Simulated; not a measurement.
# Dielectric response of Li2Se (111) films

Aim: the electronic and static ε of antifluorite Li2Se (111) from films of several thicknesses in a field.

Calculated with an electronic-structure code; plane-wave DFT, PBEsol, built-in PAW.

**1. Set-up**

The cell holds 6 atoms: 4 Li and 2 Se. Its edges and angles: a = 4.243 Å, b = 4.243 Å, c = 23.196 Å, α = 90.0°, β = 90.0°, γ = 120.0°. It derives from Li2Se (antifluorite Li2Se). Vacuum lies along c.

**2. Relaxation, 6 atoms, units 2**

The structure is relaxed first, because levels and dipoles at a surface follow the positions of the outer atoms.

Contents of input.yaml:

```yaml
crystal:
  lattice:
    - [4.24264069, 0.0, 0.0]
    - [-2.12132034, 3.67423461, 0.0]
    - [0.0, 0.0, 23.1961524227]
  atoms:
    - { symbol: Li, position: [0.66666667, 0.33333333, 0.3879953811] }
    - { symbol: Se, position: [0.33333333, 0.66666667, 0.4253302541] }
    - { symbol: Li, position: [0.0, 0.0, 0.462665127] }
    - { symbol: Li, position: [0.33333333, 0.66666667, 0.537334873] }
    - { symbol: Se, position: [0.0, 0.0, 0.5746697459] }
    - { symbol: Li, position: [0.66666667, 0.33333333, 0.6120046189] }
kpoints:
  mp_grid: { grid: [6, 6, 1] }
hamiltonian:
  xc: pbesol
scf:
  occupations: { method: fixed }
  convergence: { dr2_threshold: 1.0e-09 }
efield:
  axis: 3
  dipole_correction: true
  ramp_position: 0.97
  ramp_width: 0.06
relax:
  f_tol: 0.003
  max_steps: 100
output:
  eigenvalues: true
  write_potential: true
  write_density: true
  volumetric_format: npy
```

Run with:

```console
$ dft run input.yaml --threads 4 --pin off --max-ram 6144MiB --backend cpu --events-out ev --progress --plain --runs-dir out
```

Numbers of over 12 decimals in the logs are rounded to 6 here.

What it wrote:

```text
Engine: dft, aarch64-unknown-linux-gnu
Pseudopotentials: kind: paw
Pseudopotential: Li, paw, valence charge 3, recommended cutoff 420 eV (normal), Li.paw
Pseudopotential: Se, paw, valence charge 16, recommended cutoff 420 eV (normal), Se.paw
Functional definition: PBEsol
  exchange = pbesol_x
  correlation = pbesol_c
Crystal: 6 atoms, lattice volume = 361.592 Å³
Basis set: ecut = 420 eV, 7043 PW (Γ), exchange–correlation on 60×60×320 points (8 copies of the dense FFT grid, shifted against one another)
Bands: 28, of which v1, the nominal top of the filled ones, is band 22 counted from 1 (21 counted from 0)
Symmetry: 6 space group operations
k-points: 7 of 36 (time reversal used)
Non-local potential: Li, projectors of the file, l = 0: 3, l = 1: 2, l = 2: 1
Non-local potential: Se, projectors of the file, l = 0: 2, l = 1: 2, l = 2: 3, l = 3: 1
PAW form: soft (Blöchl's): semilocal exchange-correlation on the pseudo side does not see the compensation charge
PAW frozen core: Se, regenerated for the run's functional, and the local potential with it (the file was generated under x = pbe(κ = 0.804, μ = 0.219515), c = pbe(β = 0.066725))
PAW one-centre angular grid: Li, 110 points (default); XC on 64 Gauss nodes
PAW one-centre angular grid: Se, 590 points (default); XC on 64 Gauss nodes
Initial density: superposition of atomic densities (neutral atoms: chi_scale 0, normalization atom), corrected by the library's trained network
Initial wavefunctions: pseudopotential atomic-orbital guess
Functional: x = pbesol(κ = 0.804, μ = 0.123457), c = pbesol(β = 0.046)
SCF iter   1: F=—  HF=-11667.208226 eV  |F-HF|=—  |Δ(HF+E_count)|=         —  Δρ=1.20e-3  dr2=4.32e-3  ethr=1.77e-3  p=-0.000 e·Å  D=-9.02e-15 V/Å  ΔV_dip=0.00 eV  dr2_dipole=1.21e-10  V_vac-E_F(+/−)=4.04/4.04 eV  ⟨swp⟩=5.0  Hψ=760  notcnv=0  defer=22
efield: sawtooth ramp at fractional position 0.9700 (set: `efield.ramp_position`, or a place that a band, a saddle search or an elastic batch's reference lends), width 0.0600; the density the first Hamiltonian is built on has a dipole p = -0.000 e·Å; the dipole correction subtracts the counter field D = -9.02e-15 V/Å, which shifts the + side's vacuum level by +0.00 eV against the − side's; the planar-averaged density in the ramp window peaks in size at 4.9e-6 e/Å³
preconditioner: auto → Resta (q_TF=auto, 1.921 Å⁻¹)  ε∞=1.8  [insulator: Δε(μ)=2.757 eV  Ē_g=8.531 eV  n_scr=56 (ndim 8)  ℏωp=7.8 eV  f_vac=0.661  ε∞_Penn≈1.8  vacuum switching on, ρ_ref=5.3e-3 e/Å³]
SCF iter   2: F=—  HF=-11667.207102 eV  |F-HF|=—  |Δ(HF+E_count)|=   1.12e-3  Δρ=5.96e-4  dr2=9.14e-4  ethr=9.83e-6  p=0.000 e·Å  D=3.87e-6 V/Å  ΔV_dip=-0.00 eV  dr2_dipole=1.83e-10  V_vac-E_F(+/−)=4.04/4.04 eV  ⟨swp⟩=3.3  Hψ=367  notcnv=0  defer=27
density mixer auto → msr1: gapped (density of states about μ 0.01 of a free-electron gas's, 56 screened modes)
SCF iter   3: F=—  HF=-11667.207730 eV  |F-HF|=—  |Δ(HF+E_count)|=   6.28e-4  Δρ=1.22e-4  dr2=1.14e-4  ethr=2.08e-6  p=-0.000 e·Å  D=-5.47e-6 V/Å  ΔV_dip=0.00 eV  dr2_dipole=9.38e-10  V_vac-E_F(+/−)=4.05/4.05 eV  ⟨swp⟩=3.1  Hψ=297  notcnv=0  defer=27
SCF iter   4: F=—  HF=-11667.207761 eV  |F-HF|=—  |Δ(HF+E_count)|=   3.16e-5  Δρ=4.40e-5  dr2=1.17e-5  ethr=2.58e-7  p=0.000 e·Å  D=4.24e-6 V/Å  ΔV_dip=-0.00 eV  dr2_dipole=3.93e-10  V_vac-E_F(+/−)=4.04/4.04 eV  ⟨swp⟩=2.6  Hψ=276  notcnv=0  defer=27
SCF iter   5: F=—  HF=-11667.207765 eV  |F-HF|=—  |Δ(HF+E_count)|=   3.96e-6  Δρ=1.43e-5  dr2=2.13e-6  ethr=2.65e-8  p=-0.000 e·Å  D=-5.42e-6 V/Å  ΔV_dip=0.00 eV  dr2_dipole=6.85e-10  V_vac-E_F(+/−)=4.05/4.05 eV  ⟨swp⟩=2.0  Hψ=243  notcnv=0  defer=27
SCF iter   6: F=—  HF=-11667.207692 eV  |F-HF|=—  |Δ(HF+E_count)|=   7.31e-5  Δρ=3.02e-6  dr2=4.46e-8  ethr=4.85e-9  p=0.000 e·Å  D=1.12e-6 V/Å  ΔV_dip=-0.00 eV  dr2_dipole=3.14e-11  V_vac-E_F(+/−)=4.05/4.05 eV  ⟨swp⟩=3.0  Hψ=348  notcnv=0  defer=25
SCF iter   7: F=—  HF=-11667.207692 eV  |F-HF|=—  |Δ(HF+E_count)|=   1.66e-7  Δρ=8.84e-7  dr2=4.86e-9  ethr=1.01e-10  p=-0.000 e·Å  D=-2.77e-6 V/Å  ΔV_dip=0.00 eV  dr2_dipole=1.88e-10  V_vac-E_F(+/−)=4.05/4.05 eV  ⟨swp⟩=2.0  Hψ=339  notcnv=0  defer=25
iter 8 did not close the SCF: its close was put off until two iterations running show no level that it waits for move by more than its bar (scf_convergence_deferred on its scf_iter line)
SCF iter   8: F=-11667.207692 eV  HF=-11667.207692 eV  |F-HF|=4.51e-10  |Δ(HF+E_count)|=  9.42e-10  Δρ=2.95e-7  dr2=8.07e-10  ethr=2.27e-12  p=0.000 e·Å  D=1.79e-6 V/Å  ΔV_dip=-0.00 eV  dr2_dipole=7.75e-11  V_vac-E_F(+/−)=4.05/4.05 eV  ⟨swp⟩=17.6  Hψ=1571  notcnv=0
iter 9 did not close the SCF: its close was put off until two iterations running show no level that it waits for move by more than its bar (scf_convergence_deferred on its scf_iter line)
SCF iter   9: F=-11667.207692 eV  HF=-11667.207692 eV  |F-HF|=4.35e-10  |Δ(HF+E_count)|=  2.96e-10  Δρ=1.27e-7  dr2=3.85e-10  ethr=1.83e-12  p=-0.000 e·Å  D=-2.22e-6 V/Å  ΔV_dip=0.00 eV  dr2_dipole=1.18e-10  V_vac-E_F(+/−)=4.05/4.05 eV  ⟨swp⟩=6.0  Hψ=1108  notcnv=0
iter 10 did not close the SCF: its close was put off until two iterations running show no level that it waits for move by more than its bar (scf_convergence_deferred on its scf_iter line)
SCF iter  10: F=-11667.207692 eV  HF=-11667.207692 eV  |F-HF|=7.28e-12  |Δ(HF+E_count)|=  6.00e-11  Δρ=3.03e-8  dr2=5.07e-12  ethr=1.00e-12  p=0.000 e·Å  D=5.75e-8 V/Å  ΔV_dip=-0.00 eV  dr2_dipole=8.94e-14  V_vac-E_F(+/−)=4.05/4.05 eV  ⟨swp⟩=4.1  Hψ=912  notcnv=0
SCF iter  11: F=-11667.207692 eV  HF=-11667.207692 eV  |F-HF|=2.55e-11  |Δ(HF+E_count)|=  7.28e-12  Δρ=5.58e-9  dr2=1.89e-13  ethr=1.00e-12  p=-0.000 e·Å  D=-3.91e-9 V/Å  ΔV_dip=0.00 eV  dr2_dipole=2.84e-16  V_vac-E_F(+/−)=4.05/4.05 eV  ⟨swp⟩=4.0  Hψ=753  notcnv=0
SCF 1 converged in 11 iterations: F = -11667.207692 eV  dr2 = 1.89e-13
  greatest PAW one-centre occupation: 1.000 electrons in one spin orbital (limit 2), on the Se atom at site 4 (counted from 0), in its partial waves of l = 2
relax step   1: F+E_penalty+E_count = -11667.20769244 eV  Δ(F+E_penalty+E_count) = +0.000e0 eV  max|allowed force component| = 3.649e-1 eV/Å  Δτ_max = 0.0000 Å  (11 SCF iters, accepted)
Initial density: handed on by an earlier stage of this run
Initial wavefunctions: those handed on with the density
iter 1 solved again at ethr=5.85e-5 eV; its pass at ethr=3.10e-3 eV (dr2=2.57e-2 eV) is discarded
[...]
SCF 3 converged in 10 iterations: F = -11667.291613 eV  dr2 = 4.23e-13
relax step   3: F+E_penalty+E_count = -11667.29161327 eV  Δ(F+E_penalty+E_count) = -5.211e-3 eV  max|allowed force component| = 3.396e-2 eV/Å  Δτ_max = 0.0363 Å  (10 SCF iters, accepted)
[...]
relax step   4: F+E_penalty+E_count = -11667.29200982 eV  Δ(F+E_penalty+E_count) = -3.966e-4 eV  max|allowed force component| = 3.595e-3 eV/Å  Δτ_max = 0.0124 Å  (9 SCF iters, accepted)
SCF iter   1: F=—  HF=-11667.292085 eV  |F-HF|=—  |Δ(HF+E_count)|=         —  Δρ=1.72e-5  dr2=5.99e-6  ethr=3.15e-8  p=0.000 e·Å  D=7.27e-9 V/Å  ΔV_dip=-0.00 eV  dr2_dipole=1.93e-15  V_vac-E_F(+/−)=4.77/4.77 eV  ⟨swp⟩=2.0  Hψ=379  notcnv=0  defer=27
efield: sawtooth ramp at fractional position 0.9700 (set: `efield.ramp_position`, or a place that a band, a saddle search or an elastic batch's reference lends), width 0.0600; the density the first Hamiltonian is built on has a dipole p = 0.000 e·Å; the dipole correction subtracts the counter field D = 7.27e-9 V/Å, which shifts the + side's vacuum level by -0.00 eV against the − side's; the planar-averaged density in the ramp window peaks in size at 5.0e-6 e/Å³
preconditioner: auto → Resta (q_TF=auto, 1.921 Å⁻¹)  ε∞=1.8  [insulator: Δε(μ)=3.262 eV  Ē_g=8.977 eV  n_scr=56 (ndim 8)  ℏωp=7.8 eV  f_vac=0.669  ε∞_Penn≈1.8  vacuum switching on, ρ_ref=5.8e-3 e/Å³]
SCF iter   2: F=—  HF=-11667.292086 eV  |F-HF|=—  |Δ(HF+E_count)|=   1.16e-6  Δρ=7.10e-6  dr2=2.58e-7  ethr=1.36e-8  p=-0.000 e·Å  D=-5.16e-9 V/Å  ΔV_dip=0.00 eV  dr2_dipole=2.85e-14  V_vac-E_F(+/−)=4.77/4.77 eV  ⟨swp⟩=2.0  Hψ=290  notcnv=0  defer=11  κ⁻¹=1.0e0(r=1)
density mixer auto → broyden: gapped, where msr1 would fit the directions that read negative (density of states about μ 0.01 of a free-electron gas's, 56 screened modes)
SCF iter   3: F=—  HF=-11667.292014 eV  |F-HF|=—  |Δ(HF+E_count)|=   7.21e-5  Δρ=2.97e-6  dr2=3.61e-8  ethr=5.86e-10  p=-0.000 e·Å  D=-4.76e-8 V/Å  ΔV_dip=0.00 eV  dr2_dipole=1.68e-14  V_vac-E_F(+/−)=4.77/4.77 eV  ⟨swp⟩=2.0  Hψ=227  notcnv=0  defer=11  κ⁻¹=8.5e-3(r=2)
SCF iter   4: F=—  HF=-11667.292014 eV  |F-HF|=—  |Δ(HF+E_count)|=   6.24e-9  Δρ=7.13e-7  dr2=2.37e-9  ethr=8.20e-11  p=0.000 e·Å  D=9.25e-9 V/Å  ΔV_dip=-0.00 eV  dr2_dipole=1.49e-14  V_vac-E_F(+/−)=4.77/4.77 eV  ⟨swp⟩=2.6  Hψ=277  notcnv=0  defer=11  κ⁻¹=1.7e-4(r=3)
iter 5 did not close the SCF: its close was put off until two iterations running show no level that it waits for move by more than its bar (scf_convergence_deferred on its scf_iter line)
SCF iter   5: F=-11667.292014 eV  HF=-11667.292014 eV  |F-HF|=2.16e-9  |Δ(HF+E_count)|=   8.63e-9  Δρ=1.63e-7  dr2=1.48e-10  ethr=2.27e-12  p=-0.000 e·Å  D=-6.09e-8 V/Å  ΔV_dip=0.00 eV  dr2_dipole=8.06e-14  V_vac-E_F(+/−)=4.77/4.77 eV  ⟨swp⟩=11.1  Hψ=1094  notcnv=0  κ⁻¹=2.0e-5(r=4)
iter 6 did not close the SCF: its close was put off until two iterations running show no level that it waits for move by more than its bar (scf_convergence_deferred on its scf_iter line)
SCF iter   6: F=-11667.292014 eV  HF=-11667.292014 eV  |F-HF|=5.28e-10  |Δ(HF+E_count)|=   1.71e-9  Δρ=6.05e-8  dr2=8.12e-12  ethr=1.00e-12  p=0.000 e·Å  D=2.67e-8 V/Å  ΔV_dip=-0.00 eV  dr2_dipole=1.59e-14  V_vac-E_F(+/−)=4.77/4.77 eV  ⟨swp⟩=6.1  Hψ=992  notcnv=0  κ⁻¹=1.1e-6(r=5)
iter 7 did not close the SCF: its close was put off until two iterations running show no level that it waits for move by more than its bar (scf_convergence_deferred on its scf_iter line)
SCF iter   7: F=-11667.292014 eV  HF=-11667.292014 eV  |F-HF|=2.91e-11  |Δ(HF+E_count)|=  5.20e-10  Δρ=1.40e-8  dr2=8.53e-13  ethr=1.00e-12  p=-0.000 e·Å  D=-3.69e-8 V/Å  ΔV_dip=0.00 eV  dr2_dipole=3.02e-14  V_vac-E_F(+/−)=4.77/4.77 eV  ⟨swp⟩=6.0  Hψ=861  notcnv=0  κ⁻¹=1.5e-7(r=6)
iter 8 did not close the SCF: its close was put off until two iterations running show no level that it waits for move by more than its bar (scf_convergence_deferred on its scf_iter line)
SCF iter   8: F=-11667.292014 eV  HF=-11667.292014 eV  |F-HF|=2.00e-11  |Δ(HF+E_count)|=  1.27e-11  Δρ=6.89e-9  dr2=1.11e-13  ethr=1.00e-12  p=0.000 e·Å  D=9.70e-9 V/Å  ΔV_dip=-0.00 eV  dr2_dipole=2.65e-15  V_vac-E_F(+/−)=4.77/4.77 eV  ⟨swp⟩=3.1  Hψ=660  notcnv=0  κ⁻¹=1.9e-8(r=7)
SCF iter   9: F=-11667.292014 eV  HF=-11667.292014 eV  |F-HF|=2.36e-11  |Δ(HF+E_count)|=  2.00e-11  Δρ=1.76e-9  dr2=3.53e-14  ethr=1.00e-12  p=-0.000 e·Å  D=-1.88e-9 V/Å  ΔV_dip=0.00 eV  dr2_dipole=1.68e-18  V_vac-E_F(+/−)=4.77/4.77 eV  ⟨swp⟩=3.0  Hψ=604  notcnv=0
SCF 5 converged in 9 iterations: F = -11667.292014 eV  dr2 = 3.53e-14
  greatest PAW one-centre occupation: 1.000 electrons in one spin orbital (limit 2), on the Se atom at site 1 (counted from 0), in its partial waves of l = 2
relax step   5: F+E_penalty+E_count = -11667.29201434 eV  Δ(F+E_penalty+E_count) = -4.520e-6 eV  max|allowed force component| = 6.019e-5 eV/Å  Δτ_max = 0.0010 Å  (9 SCF iters, accepted)
SCF converged after 9 iterations
Stability not checked: this state was not tested for a lower state beside it, because the mixer in use, unlike msr1, does not test its closes by its own steps (another_mixer; see scf.mixing.algorithm and scf.lower_state_search)
Free energy (F): -11667.292014 eV
Harris-Foulkes:  -11667.292014 eV  (|F-HF|=2.36e-11)
Internal energy: -11667.292014 eV  (E = F + TS)
E sigma→0 (E₀):  -11667.292014 eV
Fermi energy:    -2.371105 eV
Dipole field:    D = -0.000000 V/Å  (p = -0.000000 e·Å, saw-weighted, corrected)
Work function:   Φ+ = 4.7697 eV   Φ− = 4.7697 eV
Levels:          The Fermi level and band energies are counted from a zero that moves with the ramp; work functions are not
--- Per-component energies (eV) ---
  E_band       = -1422.688728
  E_kinetic    = 327.290790
  E_local      = -29256.056489  (includes V_loc(G=0)·N_el)
  E_nonlocal   = -1319.380437
  E_hartree    = 14344.243284
  E_xc         = -250.750736
  E_vxc        = -253.439206  (∫ρ·V_xc dr)
  E_paw        = -3813.354893  (= ΣΔE_a)
  E_vpaw       = 390.411035  (= ΣTr[D̂ρ^β])
  E_aug_tail   = -0.000981  (compensation charges beyond the density's cutoff)
  E_efield     = 0.000000  (sawtooth field / dipole correction)
  E_vefield    = 0.000000  (∫n·V_field dr)
  E_ewald      = 8298.700546
  E_core_change = 2.016901  (= ΣΔE_core)
  E_smearing   = -0.000000  (= −TS)
  E_closure    = -0.000000  (closes the sum)
  Σ components = -11667.292014   (vs F -11667.292014, Δ=0.00e0)
--- Forces (eV/Å), atoms counted from 1 ---
  atom   1  Li     0.00000000     0.00000000    -0.00006019
  atom   2  Se     0.00000000    -0.00000000     0.00005616
  atom   3  Li    -0.00000000     0.00000000     0.00002800
  atom   4  Li    -0.00000000    -0.00000000    -0.00002796
  atom   5  Se    -0.00000000     0.00000000    -0.00005621
  atom   6  Li     0.00000000     0.00000000     0.00006019
  max |Σ_I F_I| component: 3.65e-10 eV/Å
--- Band table (eV; the first three rows and the last of 7) ---
  k-point 0: bands = [... 18 lower, -2.6284, -2.6284, -2.3711, -2.3711, 0.8895, 1.6382, 2.2378, 2.6834, ... 2 higher]
  k-point 1: bands = [... 18 lower, -3.0549, -2.9079, -2.7632, -2.5522, 1.3915, 1.8030, 2.5502, 2.8648, ... 2 higher]
  k-point 2: bands = [... 18 lower, -3.6577, -3.3367, -2.8920, -2.7303, 1.5513, 2.2466, 2.5453, 3.1535, ... 2 higher]
  k-point 6: bands = [... 18 lower, -4.3209, -3.7914, -3.0278, -3.0278, 2.0968, 3.4455, 3.4455, 3.5591, ... 2 higher]
--- Relaxed structure (5 steps of the walk, 5 accepted, 0 SCFs on fresh bases) ---
  F+E_penalty+E_count = -11667.29201434 eV   max|allowed force component| = 6.019e-5 eV/Å
  atoms:
    - { symbol: Li, position: [0.666667, 0.333333, 0.397626] }
    - { symbol: Se, position: [0.333333, 0.666667, 0.424764] }
    - { symbol: Li, position: [3.715690862765509e-19, 3.7156908547898054e-19, 0.464502] }
    - { symbol: Li, position: [0.333333, 0.666667, 0.535498] }
    - { symbol: Se, position: [1.1457653588183785e-19, 1.1457653563590042e-19, 0.575236] }
    - { symbol: Li, position: [0.666667, 0.333333, 0.602374] }
```

Elapsed: 13 s, on 4 threads of Arm Neoverse V2, shared host; peak memory 0.6 GiB.

Relaxation path:

```csv
step,energy less that of the first step (eV),largest force component (eV/Å)
1,0.0000,0.3649
2,-0.0787,0.1257
3,-0.0839,0.0340
4,-0.0843,0.0036
5,-0.0843,0.0001
```

Forces are held to the 6 operations that the run works with; a distortion that breaks them can't arise in this run.

The atoms that moved most (Å):

```csv
atom,dx,dy,dz,length
Li1,0.000,0.000,0.223,0.223
Li6,0.000,0.000,-0.223,0.223
Li4,0.000,0.000,-0.043,0.043
Li3,0.000,0.000,0.043,0.043
Se5,0.000,0.000,0.013,0.013
Se2,0.000,0.000,-0.013,0.013
```

The relaxed structure:

```xyz
6
Lattice="4.2426 0.0000 0.0000 -2.1213 3.6742 0.0000 0.0000 0.0000 23.1962" Properties=species:S:1:pos:R:3
Li    2.1213    1.2247    9.2234
Se    0.0000    2.4495    9.8529
Li    0.0000    0.0000   10.7746
Li    0.0000    2.4495   12.4215
Se    0.0000    0.0000   13.3433
Li    2.1213    1.2247   13.9727
```

Numbers from this step:

| Item | Value |
| --- | --- |
| gap on the k-mesh | 3.261 eV |
| dipole along the normal | -1.17e-9 e·Å |
| ionisation energy, upper face | 4.770 eV |
| electron affinity, upper face | 1.509 eV |

Running mean over 3.464 Å of the planar mean; the ramp of the sawtooth is left out. Electron's electrostatic potential energy less the highest filled level against z:

```csv
z (Å),electron's electrostatic potential energy less the highest filled level (eV)
3,4.77
4,4.77
5,4.77
6,4.75
7,4.48
8,2.67
9,0.771
10,4.6e-4
11,-0.200
12,-0.152
13,-0.0633
14,0.504
15,2.29
16,4.28
17,4.73
18,4.77
19,4.77
20,4.77
```

The relaxation took 5 steps and lowered the energy by 0.084 eV; the largest force on the free atoms ends at 6.0e-5 eV/Å.

The gap is 3.26 eV, with the valence edge 4.77 eV and the conduction edge 1.51 eV under the upper vacuum level.

**3. Single point, 6 atoms, units 2, field 0.05 V/Å**

A sawtooth potential applies the field, turning back in the middle of the vacuum. With the dipole correction the typed value is the field outside the slab. The induced dipole is small, so the SCF threshold is tight.

Contents of input.yaml:

```yaml
crystal:
  lattice:
    - [4.2426406861, -2.9e-09, 0.0]
    - [-2.1213203406, 3.6742346148, 0.0]
    - [0.0, 0.0, 23.1961524227]
  atoms:
    - { symbol: Li, position: [0.6666666667, 0.3333333333, 0.3976264268] }
    - { symbol: Se, position: [0.3333333333, 0.6666666667, 0.4247639798] }
    - { symbol: Li, position: [0.0, 0.0, 0.4645015423] }
    - { symbol: Li, position: [0.3333333333, 0.6666666667, 0.5354984575] }
    - { symbol: Se, position: [0.0, 0.0, 0.5752360204] }
    - { symbol: Li, position: [0.6666666667, 0.3333333333, 0.6023735732] }
kpoints:
  mp_grid: { grid: [6, 6, 1] }
hamiltonian:
  xc: pbesol
scf:
  occupations: { method: fixed }
  convergence: { dr2_threshold: 1.0e-10 }
efield:
  axis: 3
  dipole_correction: true
  ramp_position: 0.97
  ramp_width: 0.06
  amplitude: 0.05
output:
  write_potential: true
  write_density: true
  volumetric_format: npy
```

What it wrote:

```text
[...]
Crystal: 6 atoms, lattice volume = 361.592 Å³
Basis set: ecut = 420 eV, 7043 PW (Γ)
Bands: 28, of which v1, the nominal top of the filled ones, is band 22 counted from 1 (21 counted from 0)
Symmetry: 6 space group operations
k-points: 7 of 36 (time reversal used)
[...]
SCF iter   1: F=—  HF=-11668.569555 eV  |F-HF|=—  |Δ(HF+E_count)|=         —  Δρ=1.63e-2  dr2=3.67e0  ethr=3.10e-3  p=0.032 e·Å  D=1.59e-2 V/Å  ΔV_dip=-0.37 eV  dr2_dipole=1.51e-4  V_vac-E_F(+/−)=9.72/9.03 eV  ⟨swp⟩=5.4  Hψ=786  notcnv=0  defer=27
[...]
SCF iter  12: F=-11667.292588 eV  HF=-11667.292588 eV  |F-HF|=5.82e-11  |Δ(HF+E_count)|=  1.55e-10  Δρ=7.08e-8  dr2=1.42e-11  ethr=1.00e-12  p=0.025 e·Å  D=1.27e-2 V/Å  ΔV_dip=-0.29 eV  dr2_dipole=1.47e-15  V_vac-E_F(+/−)=5.14/4.37 eV  ⟨swp⟩=14.0  Hψ=966  notcnv=0
SCF 1 converged in 12 iterations: F = -11667.292588 eV  dr2 = 1.42e-11
[...]
WARN: The output density's exchange-correlation potential varies sharply where the density is thin. Do not read a vacuum level from v_tot or v_xc, or from such a field of the output density. On a cell that repeats whose density bears no net charge and no dipole along the vacuum's axis use v_es (v_loc + v_h of the components); under efield.dipole_correction with no amplitude use v_es + v_field, which holds any externa [...]
SCF converged after 12 iterations
[...]
Free energy (F): -11667.292588 eV
[...]
Internal energy: -11667.292588 eV  (E = F + TS)
E sigma→0 (E₀):  -11667.292588 eV
Fermi energy:    -2.370165 eV
Dipole field:    D = 0.012668 V/Å  (p = 0.025313 e·Å, saw-weighted, corrected)
Work function:   not extracted (applied field tilts the vacuum); planar V_es + V_field profile in the machine report
[...]
--- Band table (eV; the first three rows and the last of 7) ---
  k-point 0: bands = [... 18 lower, -2.6300, -2.6300, -2.3702, -2.3702, 0.8830, 1.6315, 2.2055, 2.6416, ... 2 higher]
  k-point 1: bands = [... 18 lower, -3.0542, -2.9091, -2.7633, -2.5515, 1.3778, 1.8087, 2.5190, 2.8249, ... 2 higher]
  k-point 2: bands = [... 18 lower, -3.6581, -3.3377, -2.8916, -2.7302, 1.5493, 2.2365, 2.5498, 3.1512, ... 2 higher]
  k-point 6: bands = [... 18 lower, -4.3045, -3.7914, -3.0445, -3.0115, 2.0958, 3.4261, 3.4619, 3.5571, ... 2 higher]
```

Elapsed: 2.5 s, on 4 threads; peak memory 0.54 GiB.

The column dr2 measures how far the density is from self-consistency, as an energy; F and HF (Harris–Foulkes) agree once it is small.

Numbers from this step:

| Property | Result |
| --- | --- |
| gap on the k-mesh | 3.253 eV |
| dipole along the normal | 0.02531 e·Å |

The dipole is 0.0253 e·Å, and the gap on the mesh 3.253 eV.

(Part 1 of 4 ends here.)

[Logs are printed without paths, hosts, clocks, repeated set-up lines and the standing remarks that a program may print on its own settings, such as how far it seeks lower states.]

[Hosts, paths, dates, database ids (printed as entryN), source tags and the programs' standing remarks are cut or masked in the printed files.]

[Maps of the electrostatic potential energy from the program leave out the sawtooth potential of an applied field or a dipole correction, so their vacuum need not be flat; planar profiles and work functions include it.]
